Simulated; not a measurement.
# Is ScGaSn in the AlB2 type a stable metal?

Question: is the lattice of ScGaSn in the AlB2 type stable, and if so, what are its coupling constant and resistivity?

Calculated with an electronic-structure code; DFT PBE, scalar-relativistic, plane waves, PAW; PAW set soft_1.

The structure was built from a prototype and need not be the compound's stable phase.

## (1) Starting point

It takes space group P-6m2 (No. 187, hexagonal). The conventional cell has a = 4.287 Å, b = 4.287 Å, c = 4.501 Å, α = 90.00°, β = 90.00°, γ = 120.00°. Nearest to Sc lie 6 Ga at 3.35 Å and 6 Sn at 3.35 Å. Ga has 3 Sn at 2.47 Å and 6 Sc at 3.35 Å nearest. Sn has 3 Ga at 2.47 Å and 6 Sc at 3.35 Å nearest. Farther neighbours are not listed.

Coordinates:

```cif
data_structure
_symmetry_space_group_name_H-M 'P 1'
_symmetry_Int_Tables_number 1
_cell_length_a 4.2867
_cell_length_b 4.2867
_cell_length_c 4.5011
_cell_angle_alpha 90.000
_cell_angle_beta 90.000
_cell_angle_gamma 120.000
_cell_volume 71.63
loop_
_atom_site_label
_atom_site_type_symbol
_atom_site_fract_x
_atom_site_fract_y
_atom_site_fract_z
_atom_site_occupancy
Sc1 Sc 0.00000 0.00000 0.00000 1
Ga2 Ga 0.33333 0.66667 0.50000 1
Sn3 Sn 0.66667 0.33333 0.50000 1
```

## (2) Relaxing cell and atoms

Lattice constant and positions set the bands and the force constants, so the cell is relaxed first.

Input file input.yaml:

```yaml
crystal:
  lattice:
    - [4.28673, 0.0, 0.0]
    - [-2.14337, 3.71242, 0.0]
    - [0.0, 0.0, 4.50107]
  atoms:
    - { symbol: Sc, position: [0.0, 0.0, 0.0] }
    - { symbol: Ga, position: [0.33333333, 0.66666667, 0.5] }
    - { symbol: Sn, position: [0.66666667, 0.33333333, 0.5] }
kpoints:
  mp_grid: { grid: [9, 9, 8] }
hamiltonian:
  xc: pbe
  pseudopotentials: { kind: paw, paw: { folder: soft_1 } }
scf:
  occupations: { method: gaussian, width: 0.1 }
output:
  forces: true
  stress: true
  eigenvalues: true
relax:
  adjacent_minimum: "off"
  f_tol: 0.005
  max_steps: 80
  cell: { stress_tol: 0.05 }
```

On the command line:

```sh
$ dft run input.yaml --threads 4 --pin off --max-ram 12288MiB --backend cpu --events-out ev --progress --plain --runs-dir out
```

Numbers of over 12 decimals in the logs are rounded to 6 here.

What it wrote:

```text
Engine: dft, x86_64-unknown-linux-gnu
Pseudopotentials: kind: paw
Pseudopotential: Sc, paw, valence charge 11, recommended cutoff 420 eV (normal), soft_1/Sc.paw
Pseudopotential: Ga, paw, valence charge 13, recommended cutoff 420 eV (normal), soft_1/Ga.paw
Pseudopotential: Sn, paw, valence charge 14, recommended cutoff 420 eV (normal), soft_1/Sn.paw
Functional definition: PBE
  parameter kappa = 0.804
  parameter beta = 0.066725
  exchange = pbe_x(kappa = kappa, mu = beta*pi^2/3)
  correlation = pbe_c(beta = beta)
Crystal: 3 atoms, lattice volume = 71.631 Å³
Basis set: ecut = 420 eV, 1413 PW (Γ), exchange–correlation on 60×60×64 points (8 copies of the dense FFT grid, shifted against one another)
Bands: 23, of which v1, the nominal top of the filled ones, is band 19 counted from 1 (18 counted from 0)
Symmetry: 12 space group operations
Space group: P-6m2 (ITA 187), of the structure as read, at distance tolerance 4.2e-5 Å
k-points: 60 of 648 (time reversal used)
Non-local potential: Sc, projectors of the file, l = 0: 3, l = 1: 2, l = 2: 3, l = 3: 1
Non-local potential: Ga, projectors of the file, l = 0: 2, l = 1: 2, l = 2: 3, l = 3: 1
Non-local potential: Sn, projectors of the file, l = 0: 2, l = 1: 2, l = 2: 2, l = 3: 1
PAW form: soft (Blöchl's): semilocal exchange-correlation on the pseudo side does not see the compensation charge
PAW one-centre angular grid: Sc, 590 points (default); XC on 64 Gauss nodes
PAW one-centre angular grid: Ga, 590 points (default); XC on 64 Gauss nodes
PAW one-centre angular grid: Sn, 590 points (default); XC on 64 Gauss nodes
Initial density: superposition of atomic densities (chi_scale 0.1, normalization cell, long waves kept (reshape's long-wave potential 0.00 eV rms))
Initial wavefunctions: pseudopotential atomic-orbital guess
Functional: x = pbe(κ = 0.804, μ = 0.219515), c = pbe(β = 0.066725)
SCF iter   1: F=—  HF=-11943.602319 eV  |F-HF|=—  |Δ(HF+E_count)|=         —  Δρ=3.65e-2  dr2=1.45e0  ethr=3.10e-3  ⟨swp⟩=6.0  Hψ=6200  notcnv=0
preconditioner: auto → Kerker (q_TF=auto, 2.455 Å⁻¹)  [metal: Δε(μ)=0.033 eV  Ē_g=13.709 eV  σ=0.100 eV  W_gap=0.18  n_scr=20 (ndim 8)  ℏωp=24.0 eV  f_vac=0.000  D(μ)=0.97/eV (n_scr^D=2)]
SCF iter   2: F=—  HF=-11943.315244 eV  |F-HF|=—  |Δ(HF+E_count)|=   2.87e-1  Δρ=1.81e-2  dr2=1.69e-1  ethr=3.10e-3  ⟨swp⟩=3.2  Hψ=3172  notcnv=0
SCF iter   3: F=—  HF=-11943.308985 eV  |F-HF|=—  |Δ(HF+E_count)|=   6.26e-3  Δρ=9.64e-3  dr2=5.45e-2  ethr=4.46e-4  ⟨swp⟩=2.0  Hψ=2215  notcnv=0
SCF iter   4: F=—  HF=-11943.309606 eV  |F-HF|=—  |Δ(HF+E_count)|=   6.21e-4  Δρ=3.91e-3  dr2=7.14e-3  ethr=1.43e-4  ⟨swp⟩=2.0  Hψ=2253  notcnv=0
SCF iter   5: F=—  HF=-11943.304940 eV  |F-HF|=—  |Δ(HF+E_count)|=   4.67e-3  Δρ=7.84e-4  dr2=6.03e-4  ethr=1.88e-5  ⟨swp⟩=2.0  Hψ=1957  notcnv=0
SCF iter   6: F=—  HF=-11943.304965 eV  |F-HF|=—  |Δ(HF+E_count)|=   2.47e-5  Δρ=2.91e-4  dr2=9.11e-5  ethr=1.59e-6  ⟨swp⟩=2.0  Hψ=1983  notcnv=0
SCF iter   7: F=—  HF=-11943.304948 eV  |F-HF|=—  |Δ(HF+E_count)|=   1.76e-5  Δρ=1.12e-4  dr2=1.73e-5  ethr=2.40e-7  ⟨swp⟩=2.0  Hψ=2024  notcnv=0
SCF iter   8: F=—  HF=-11943.304943 eV  |F-HF|=—  |Δ(HF+E_count)|=   4.31e-6  Δρ=3.17e-5  dr2=8.05e-7  ethr=4.56e-8  ⟨swp⟩=2.0  Hψ=1706  notcnv=0
SCF iter   9: F=—  HF=-11943.304943 eV  |F-HF|=—  |Δ(HF+E_count)|=   1.63e-7  Δρ=1.17e-5  dr2=1.69e-7  ethr=2.12e-9  ⟨swp⟩=2.0  Hψ=2283  notcnv=0
SCF iter  10: F=-11943.304943 eV  HF=-11943.304943 eV  |F-HF|=6.17e-8  |Δ(HF+E_count)|=   1.51e-8  Δρ=8.27e-6  dr2=6.14e-8  ethr=2.63e-10  ⟨swp⟩=5.9  Hψ=5738  notcnv=0
SCF 1 converged in 10 iterations: F = -11943.304943 eV  dr2 = 6.14e-8
  greatest PAW one-centre occupation: 0.998 electrons in one spin orbital (limit 2), on the Sc atom at site 0 (counted from 0), in its partial waves of l = 0
relax step   1: F+E_penalty+E_count = -11943.30494335 eV  Δ(F+E_penalty+E_count) = +0.000e0 eV  max|allowed force component| = 6.669e-17 eV/Å  Δτ_max = 0.0000 Å  P = +0.104 GPa  Ω = 71.631 Å³  (10 SCF iters, dr2 threshold 1.00e-7 eV, accepted)
Crystal: 3 atoms, lattice volume = 70.598 Å³
Basis set: ecut = 420 eV, 1377 PW (Γ), exchange–correlation on 60×60×64 points (8 copies of the dense FFT grid, shifted against one another)
Initial density: handed on by an earlier stage of this run
Initial wavefunctions: those handed on with the density
iter 1 solved again at ethr=3.09e-5 eV; its pass at ethr=3.10e-3 eV (dr2=1.18e-2 eV) is discarded
SCF iter   1: F=—  HF=-11943.565594 eV  |F-HF|=—  |Δ(HF+E_count)|=         —  Δρ=3.25e-3  dr2=1.18e-2  ethr=3.09e-5  ⟨swp⟩=2.0  Hψ=8403  notcnv=0
preconditioner: auto → Kerker (q_TF=auto, 2.461 Å⁻¹)  [metal: Δε(μ)=0.047 eV  Ē_g=14.994 eV  σ=0.100 eV  W_gap=0.26  n_scr=20 (ndim 8)  ℏωp=24.2 eV  f_vac=0.000  D(μ)=1.19/eV (n_scr^D=8)]
SCF iter   2: F=—  HF=-11943.563984 eV  |F-HF|=—  |Δ(HF+E_count)|=   1.61e-3  Δρ=1.96e-3  dr2=4.23e-3  ethr=3.09e-5  ⟨swp⟩=1.9  Hψ=1462  notcnv=0
SCF iter   3: F=—  HF=-11943.563006 eV  |F-HF|=—  |Δ(HF+E_count)|=   9.78e-4  Δρ=6.33e-4  dr2=6.15e-4  ethr=1.11e-5  ⟨swp⟩=2.2  Hψ=1762  notcnv=0
SCF iter   4: F=—  HF=-11943.562866 eV  |F-HF|=—  |Δ(HF+E_count)|=   1.40e-4  Δρ=2.01e-4  dr2=3.72e-5  ethr=1.62e-6  ⟨swp⟩=2.0  Hψ=1941  notcnv=0
SCF iter   5: F=—  HF=-11943.562877 eV  |F-HF|=—  |Δ(HF+E_count)|=   1.05e-5  Δρ=1.16e-4  dr2=1.03e-5  ethr=9.79e-8  ⟨swp⟩=2.3  Hψ=2449  notcnv=0
SCF iter   6: F=—  HF=-11943.562870 eV  |F-HF|=—  |Δ(HF+E_count)|=   6.52e-6  Δρ=5.11e-5  dr2=2.13e-6  ethr=2.72e-8  ⟨swp⟩=3.0  Hψ=2138  notcnv=0
SCF iter   7: F=-11943.562870 eV  HF=-11943.562870 eV  |F-HF|=3.88e-8  |Δ(HF+E_count)|=   1.74e-7  Δρ=8.93e-6  dr2=1.02e-7  ethr=7.89e-10  ⟨swp⟩=5.5  Hψ=7294  notcnv=0
SCF 2 converged in 7 iterations: F = -11943.562870 eV  dr2 = 1.02e-7
relax step   2: F+E_penalty+E_count = -11943.56287005 eV  Δ(F+E_penalty+E_count) = -2.579e-1 eV  max|allowed force component| = 5.807e-17 eV/Å  Δτ_max = 0.0000 Å  P = -0.938 GPa  Ω = 70.598 Å³  energy of the carried Pulay correction = +1.195e-4 eV  (7 SCF iters, dr2 threshold 3.00e-7 eV, accepted)
Crystal: 3 atoms, lattice volume = 68.334 Å³
Basis set: ecut = 420 eV, 1339 PW (Γ), exchange–correlation on 60×60×64 points (8 copies of the dense FFT grid, shifted against one another)
iter 1 solved again at ethr=4.46e-5 eV; its pass at ethr=3.10e-3 eV (dr2=1.69e-2 eV) is discarded
SCF iter   1: F=—  HF=-11943.734363 eV  |F-HF|=—  |Δ(HF+E_count)|=         —  Δρ=3.48e-3  dr2=1.70e-2  ethr=4.46e-5  ⟨swp⟩=2.0  Hψ=9053  notcnv=0
[...]
[... from here on, the SCF cycles and remarks between the steps are left out ...]
relax step   4: F+E_penalty+E_count = -11943.81904546 eV  Δ(F+E_penalty+E_count) = -8.883e-2 eV  max|allowed force component| = 1.291e-17 eV/Å  Δτ_max = 0.0000 Å  P = +0.330 GPa  Ω = 66.097 Å³  energy of the carried Pulay correction = +6.384e-4 eV  (7 SCF iters, dr2 threshold 3.00e-7 eV, accepted)
relax step   5: F+E_penalty+E_count = -11943.83398711 eV  Δ(F+E_penalty+E_count) = -1.494e-2 eV  max|allowed force component| = 2.747e-17 eV/Å  Δτ_max = 0.0000 Å  P = +0.393 GPa  Ω = 65.571 Å³  energy of the carried Pulay correction = +7.032e-4 eV  (7 SCF iters, dr2 threshold 3.00e-7 eV, accepted)
relax step   6: F+E_penalty+E_count = -11943.85980934 eV  Δ(F+E_penalty+E_count) = -2.582e-2 eV  max|allowed force component| = 1.947e-17 eV/Å  Δτ_max = 0.0000 Å  P = +0.215 GPa  Ω = 65.504 Å³  energy of the carried Pulay correction = +7.146e-4 eV  (7 SCF iters, dr2 threshold 3.00e-7 eV, accepted)
relax step   7: F+E_penalty+E_count = -11943.95626591 eV  Δ(F+E_penalty+E_count) = -9.646e-2 eV  max|allowed force component| = 5.185e-17 eV/Å  Δτ_max = 0.0000 Å  P = +0.621 GPa  Ω = 64.247 Å³  energy of the carried Pulay correction = +8.708e-4 eV  (7 SCF iters, dr2 threshold 3.00e-7 eV, accepted)
relax step   8: F+E_penalty+E_count = -11944.07309061 eV  Δ(F+E_penalty+E_count) = -1.168e-1 eV  max|allowed force component| = 6.910e-17 eV/Å  Δτ_max = 0.0000 Å  P = +1.334 GPa  Ω = 62.990 Å³  energy of the carried Pulay correction = +1.030e-3 eV  (7 SCF iters, dr2 threshold 3.00e-7 eV, accepted)
relax step   9: F+E_penalty+E_count = -11944.02626104 eV  Δ(F+E_penalty+E_count) = +4.683e-2 eV  max|allowed force component| = 1.432e-16 eV/Å  Δτ_max = 0.0000 Å  P = +0.660 GPa  Ω = 63.181 Å³  energy of the carried Pulay correction = +1.017e-3 eV  (6 SCF iters, dr2 threshold 3.00e-7 eV, rejected (line search))
relax step  10: F+E_penalty+E_count = -11944.09329558 eV  Δ(F+E_penalty+E_count) = -2.020e-2 eV  max|allowed force component| = 7.401e-17 eV/Å  Δτ_max = 0.0000 Å  P = -1.147 GPa  Ω = 65.264 Å³  energy of the carried Pulay correction = +7.620e-4 eV  (11 SCF iters, accepted)
relax step  11: F+E_penalty+E_count = -11944.09953174 eV  Δ(F+E_penalty+E_count) = -6.236e-3 eV  max|allowed force component| = 6.023e-17 eV/Å  Δτ_max = 0.0000 Å  P = -0.078 GPa  Ω = 64.069 Å³  energy of the carried Pulay correction = +9.041e-4 eV  (6 SCF iters, dr2 threshold 3.00e-7 eV, accepted)
relax step  12: F+E_penalty+E_count = -11944.09955986 eV  Δ(F+E_penalty+E_count) = -2.813e-5 eV  max|allowed force component| = 8.384e-17 eV/Å  Δτ_max = 0.0000 Å  P = -0.002 GPa  Ω = 63.993 Å³  energy of the carried Pulay correction = +9.131e-4 eV  (5 SCF iters, dr2 threshold 1.58e-8 eV, accepted)
relax step  13: F+E_penalty+E_count = -11944.10257141 eV  Δ(F+E_penalty+E_count) = -3.012e-3 eV  max|allowed force component| = 8.269e-17 eV/Å  Δτ_max = 0.0000 Å  P = +0.116 GPa  Ω = 63.993 Å³  stress off target by 1.84e-1 GPa  SCF on the basis re-selected at this cell (its energy is not comparable with the rows above)  (8 SCF iters)
relax step  14: F+E_penalty+E_count = -11944.10264485 eV  Δ(F+E_penalty+E_count) = -7.345e-5 eV  max|allowed force component| = 7.507e-17 eV/Å  Δτ_max = 0.0000 Å  P = +0.009 GPa  Ω = 64.094 Å³  energy of the carried Pulay correction = -1.362e-5 eV  (5 SCF iters, dr2 threshold 8.43e-8 eV, accepted)
iter 1 solved again at ethr=1.62e-7 eV; its pass at ethr=3.10e-3 eV (dr2=6.16e-5 eV) is discarded
SCF iter   1: F=—  HF=-11944.102654 eV  |F-HF|=—  |Δ(HF+E_count)|=         —  Δρ=4.57e-6  dr2=9.56e-9  ethr=1.62e-7  ⟨swp⟩=3.2  Hψ=9642  notcnv=0
eigensolver tolerance schedule: the retry pair's looser diagonalisation over-reported the residual by 6444.14 of it (diagonalisation noise at 0.51 of the residual, at the tolerance the schedule requests for it); recorded, not acted on — ethr = c·dr2/N_el stays at c = 1.0e-1
preconditioner: auto → Kerker (q_TF=auto, 2.501 Å⁻¹)  [metal: Δε(μ)=0.047 eV  Ē_g=14.947 eV  σ=0.100 eV  W_gap=0.26  n_scr=20 (ndim 8)  ℏωp=25.4 eV  f_vac=0.000  D(μ)=1.64/eV (n_scr^D=8)]
SCF iter   2: F=—  HF=-11944.102659 eV  |F-HF|=—  |Δ(HF+E_count)|=   5.42e-6  Δρ=2.74e-6  dr2=3.90e-9  ethr=2.52e-11  ⟨swp⟩=3.2  Hψ=3219  notcnv=0
SCF iter   3: F=—  HF=-11944.102659 eV  |F-HF|=—  |Δ(HF+E_count)|=  2.73e-11  Δρ=1.12e-6  dr2=9.49e-10  ethr=1.03e-11  ⟨swp⟩=2.4  Hψ=2242  notcnv=0
SCF iter   4: F=—  HF=-11944.102659 eV  |F-HF|=—  |Δ(HF+E_count)|=  9.64e-11  Δρ=3.22e-7  dr2=8.48e-11  ethr=2.50e-12  ⟨swp⟩=2.0  Hψ=1987  notcnv=0
SCF iter   5: F=-11944.102659 eV  HF=-11944.102659 eV  |F-HF|=9.09e-12  |Δ(HF+E_count)|=  1.64e-11  Δρ=1.75e-7  dr2=1.51e-11  ethr=1.00e-12  ⟨swp⟩=6.2  Hψ=6698  notcnv=0
SCF 15 converged in 5 iterations: F = -11944.102659 eV  dr2 = 1.51e-11
relax step  15: F+E_penalty+E_count = -11944.10265900 eV  Δ(F+E_penalty+E_count) = -1.414e-5 eV  max|allowed force component| = 1.017e-16 eV/Å  Δτ_max = 0.0000 Å  P = +0.009 GPa  Ω = 64.094 Å³  stress off target by 1.26e-2 GPa  SCF on the basis re-selected at this cell (its energy is not comparable with the rows above)  (5 SCF iters)
basis re-selected at this cell: Δ(F+E_penalty+E_count) = -1.414e-5 eV, ΔP = -0.000 GPa vs the last step (what re-selecting the basis moved, of the pressure what is left beyond the Pulay correction that the steps carried, after the strain that the cell walked since its last selection, with what the two solves' SCF thresholds leave and, on support functions, any second-order correction that the steps lacked; it is no m [...]
SCF converged after 5 iterations
Free energy (F): -11944.102659 eV
Harris-Foulkes:  -11944.102659 eV  (|F-HF|=9.09e-12)
Internal energy: -11944.094464 eV  (E = F + TS)
E sigma→0 (E₀):  -11944.098561 eV
Entropy (-TS):   -0.008195 eV (-2.732 meV/atom)
Fermi energy:    11.707350 eV
--- Per-component energies (eV) ---
  E_band       = -237.287630
  E_kinetic    = 487.930313
  E_local      = -3005.296604  (includes V_loc(G=0)·N_el)
  E_nonlocal   = 192.782037
  E_hartree    = 1614.435653
  E_xc         = -275.835542
  E_vxc        = -242.836540  (∫ρ·V_xc dr)
  E_paw        = -7349.048224  (= ΣΔE_a)
  E_vpaw       = -898.738292  (= ΣTr[D̂ρ^β])
  E_aug_tail   = 0.000129  (compensation charges beyond the density's cutoff)
  E_ewald      = -3609.062225
  E_smearing   = -0.008195  (= −TS)
  E_closure    = 0.000000  (closes the sum)
  Σ components = -11944.102659   (vs F -11944.102659, Δ=0.00e0)
--- Forces (eV/Å), atoms counted from 1 ---
  atom   1  Sc     0.00000000    -0.00000000    -0.00000000
  atom   2  Ga     0.00000000     0.00000000    -0.00000000
  atom   3  Sn    -0.00000000    -0.00000000     0.00000000
  max |Σ_I F_I| component: 1.39e-16 eV/Å
--- Stress (GPa, compression-positive) ---
        0.012602      -0.000000      -0.000000
        0.000000       0.012602      -0.000000
       -0.000000      -0.000000       0.001385
  P = ⅓ Tr σ = 0.0089 GPa (0.089 kbar)
--- Band table (eV; the first three rows and the last of 60) ---
  k-point 0: bands = [... 15 lower, 8.1216, 8.5149, 8.5149, 10.9157, 12.0604, 12.0604, 13.8616, 13.8616]
  k-point 1: bands = [... 15 lower, 8.3408, 8.7484, 8.7484, 11.0581, 11.7889, 11.7889, 13.7534, 14.2556]
  k-point 2: bands = [... 15 lower, 8.9941, 9.4242, 9.4242, 9.9445, 11.3102, 11.3102, 13.0847, 14.3539]
  k-point 59: bands = [... 15 lower, 5.8630, 8.0496, 8.9182, 9.2659, 12.1907, 12.7468, 12.7550, 13.4421]
--- Relaxed structure (13 steps of the walk, 12 accepted, 2 SCFs on fresh bases) ---
  F+E_penalty+E_count = -11944.10265900 eV   max|allowed force component| = 1.017e-16 eV/Å   (the final SCF, on the basis selected at the relaxed cell)
  cell:  # Å, volume = 64.0943 Å³
    - [4.844603, 3.2624303825521746e-6, -1.3427550481171403e-17]
    - [-2.422304, 4.195547, 6.7137830714644735e-18]
    - [-1.4098933422119562e-17, 0, 3.153354]
  atoms:
    - { symbol: Sc, position: [0, 0, 0] }
    - { symbol: Ga, position: [0.333333, 0.666667, 0.500000] }
    - { symbol: Sn, position: [0.666667, 0.333333, 0.500000] }
```

The job ended after 86 s (4 threads of Intel Xeon Platinum 8259CL at 2.50GHz (Skylake/Cascade Lake), shared host; peak memory 0.55 GiB; 5.5 min of CPU time).

The steps of the relaxation:

| step | energy less that of the first step (eV) | largest force component (eV/Å) | pressure (GPa) | volume (Å³) |
| --- | --- | --- | --- | --- |
| 1 | 0.0000 | 0.0000 | 0.10 | 71.63 |
| 2 | -0.2579 | 0.0000 | -0.94 | 70.60 |
| 3 | -0.4253 | 0.0000 | -0.48 | 68.33 |
| 4 | -0.5141 | 0.0000 | 0.33 | 66.10 |
| 5 | -0.5290 | 0.0000 | 0.39 | 65.57 |
| 6 | -0.5549 | 0.0000 | 0.22 | 65.50 |
| 7 | -0.6513 | 0.0000 | 0.62 | 64.25 |
| 8 | -0.7681 | 0.0000 | 1.33 | 62.99 |
| 9 | -0.7213 | 0.0000 | 0.66 | 63.18 |
| 10 | -0.7884 | 0.0000 | -1.15 | 65.26 |
| 11 | -0.7946 | 0.0000 | -0.08 | 64.07 |
| 12 | -0.7946 | 0.0000 | 0.00 | 63.99 |
| 13* | -0.7976 | 0.0000 | 0.12 | 63.99 |
| 14 | -0.7977 | 0.0000 | 0.01 | 64.09 |
| 15* | -0.7977 | 0.0000 | 0.01 | 64.09 |

Relaxation steps marked * repeat the geometry before them on a plane-wave basis chosen anew for their cell, so energy and pressure can jump there. Relaxation step 9 was tried and not accepted.

The run keeps the 12 symmetry operations that it works with, so distortions that break them were not tested.

| cell as run | before | after | change |
| --- | --- | --- | --- |
| a (Å) | 4.287 | 4.845 | +13.0 % |
| b (Å) | 4.287 | 4.845 | +13.0 % |
| c (Å) | 4.501 | 3.153 | -29.9 % |
| volume (Å³/atom) | 23.88 | 21.36 | -10.5 % |

Final coordinates:

```cif
data_structure
_symmetry_space_group_name_H-M 'P 1'
_symmetry_Int_Tables_number 1
_cell_length_a 4.8446
_cell_length_b 4.8446
_cell_length_c 3.1534
_cell_angle_alpha 90.000
_cell_angle_beta 90.000
_cell_angle_gamma 120.000
_cell_volume 64.09
loop_
_atom_site_label
_atom_site_type_symbol
_atom_site_fract_x
_atom_site_fract_y
_atom_site_fract_z
_atom_site_occupancy
Sc1 Sc 0.00000 0.00000 0.00000 1
Ga2 Ga 0.33333 0.66667 0.50000 1
Sn3 Sn 0.66667 0.33333 0.50000 1
```

Numbers from this step:

| Property | Result |
| --- | --- |
| pressure | 0.008863 GPa |
| volume per atom | 21.36 Å³/atom |
| metallic on mesh | yes |
| gap on the k-mesh | 0 eV |

The largest force is now zero by symmetry and the largest stress component 0.013 GPa.

## (3) Relaxing cell and atoms

The cell moved far, so the relaxation is started again from the new cell to confirm it.

input.yaml, the sections that differ from step 2:

```yaml
crystal:
  lattice:
    - [4.8446028146, 3.2624e-06, 0.0]
    - [-2.4223042326, 4.1955474774, 0.0]
    - [0.0, 0.0, 3.1533536747]
  atoms:
    - { symbol: Sc, position: [0.0, 0.0, 0.0] }
    - { symbol: Ga, position: [0.3333333333, 0.6666666667, 0.5] }
    - { symbol: Sn, position: [0.6666666667, 0.3333333333, 0.5] }
kpoints:
  mp_grid: { grid: [9, 9, 10] }
# hamiltonian, scf, output, relax: as in step 2
```

What it wrote:

```text
[the first part of the log is left out]
  E_vxc        = -242.865898  (∫ρ·V_xc dr)
  E_paw        = -7349.355356  (= ΣΔE_a)
  E_vpaw       = -899.279033  (= ΣTr[D̂ρ^β])
  E_aug_tail   = 0.000136  (compensation charges beyond the density's cutoff)
  E_ewald      = -3611.773644
  E_smearing   = -0.007088  (= −TS)
  E_closure    = 0.000000  (closes the sum)
  Σ components = -11944.076553   (vs F -11944.076553, Δ=0.00e0)
[...]
--- Stress (GPa, compression-positive) ---
        0.003036      -0.000000      -0.000000
       -0.000000       0.003036       0.000000
       -0.000000       0.000000      -0.000746
  P = ⅓ Tr σ = 0.0018 GPa (0.018 kbar)
--- Band table (eV; the first three rows and the last of 72) ---
[...]
--- Relaxed structure (4 steps of the walk, 4 accepted, 1 SCFs on fresh bases) ---
[...]
cell:  # Å, volume = 63.8944 Å³
    - [4.825964, 3.2498358797732454e-6, 0]
    - [-2.412985, 4.179405, 0]
    - [0, 0, 3.167844]
  atoms:
    - { symbol: Sc, position: [0, 0, 0] }
    - { symbol: Ga, position: [0.333333, 0.666667, 0.5] }
    - { symbol: Sn, position: [0.666667, 0.333333, 0.5] }
```

Wall time 23 s (4 threads); peak memory 0.56 GiB; 88 s of CPU time.

The steps of the relaxation:

| step | energy less that of the first step (eV) | largest force component (eV/Å) | pressure (GPa) | volume (Å³) |
| --- | --- | --- | --- | --- |
| 1 | 0.0000 | 0.0000 | -0.20 | 64.09 |
| 2 | -0.0003 | 0.0000 | 0.04 | 63.85 |
| 3 | -0.0004 | 0.0000 | 0.04 | 63.86 |
| 4 | -0.0004 | 0.0000 | 0.00 | 63.89 |
| 5 | -0.0004 | 0.0000 | 0.00 | 63.89 |

The log counts 1 steps on a newly chosen plane-wave basis, not all of them marked here; energy and pressure can jump at such steps.

| conventional cell, symmetrised | before | after | change |
| --- | --- | --- | --- |
| a (Å) | 4.845 | 4.826 | -0.4 % |
| b (Å) | 4.845 | 4.826 | -0.4 % |
| c (Å) | 3.153 | 3.168 | +0.5 % |
| volume (Å³/atom) | 21.36 | 21.30 | -0.3 % |

Final coordinates:

```xyz
3
Lattice="4.8260 0.0000 0.0000 -2.4130 4.1794 0.0000 0.0000 0.0000 3.1678" Properties=species:S:1:pos:R:3 pbc="T T T"
Sc    0.0000    0.0000    0.0000
Ga    0.0000    2.7863    1.5839
Sn    2.4130    1.3931    1.5839
```

Numbers from this step:

- pressure: 0.001775 GPa
- volume per atom: 21.30 Å³/atom

The largest force is now zero by symmetry and the largest stress component 0.0030 GPa.

(Continued in part 2 of 3.)

[Logs are printed without paths, hosts, clocks, repeated set-up lines and the standing remarks that a program may print on its own settings, such as how far it seeks lower states.]

[Hosts, paths, dates, database ids (printed as entryN), source tags and the programs' standing remarks are cut or masked in the printed files.]
